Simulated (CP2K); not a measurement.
Two runs for the O K edge of cyclopentenone. Run A: CP2K XAS_TDP, all-electron GAPW, PBEh(45%), aug-cc-pVDZ, TDA, no relativity. Run B differs in one setting.

First lines with a strength over 0.0015. A:

| atom | energy (eV) | states | strength, one atom |
| --- | --- | --- | --- |
| O1 (bonded to C) | 526.41 | 1 | 0.0398 |
|  | 532.05 | 1 | 0.0021 |
|  | 533.88 | 1 | 0.0025 |
|  | 534.34 | 1 | 0.0018 |
|  | 535.45 | 1 | 0.0062 |

B:

| atom | energy (eV) | states | strength, one atom |
| --- | --- | --- | --- |
| O1 (bonded to C) | 531.05 | 1 | 0.0395 |
|  | 536.69 | 1 | 0.0021 |
|  | 538.51 | 1 | 0.0025 |
|  | 538.98 | 1 | 0.0017 |
|  | 540.09 | 1 | 0.0061 |

Q: Which was it: scalar relativity switched on, the basis, GW2X switched on, the functional?

GW2X switched on. GW2X shifts an atom's lines together and keeps their spacings. Against PBEh(45%) in aug-cc-pVDZ, the leading line moves by +4.64 eV, to 531.05 eV.

Wall times of the underlying runs (CP2K, core-level spectrum, PBEh(45%), all-electron, C5H6O, 12 atoms, basis aug-cc-pVDZ): 2 runs, 20 to 71 s each, on 2 threads of Arm Neoverse V2, shared host.

[Hosts, paths, dates, database ids (printed as entryN), source tags and the programs' standing remarks are cut or masked in the printed files.]
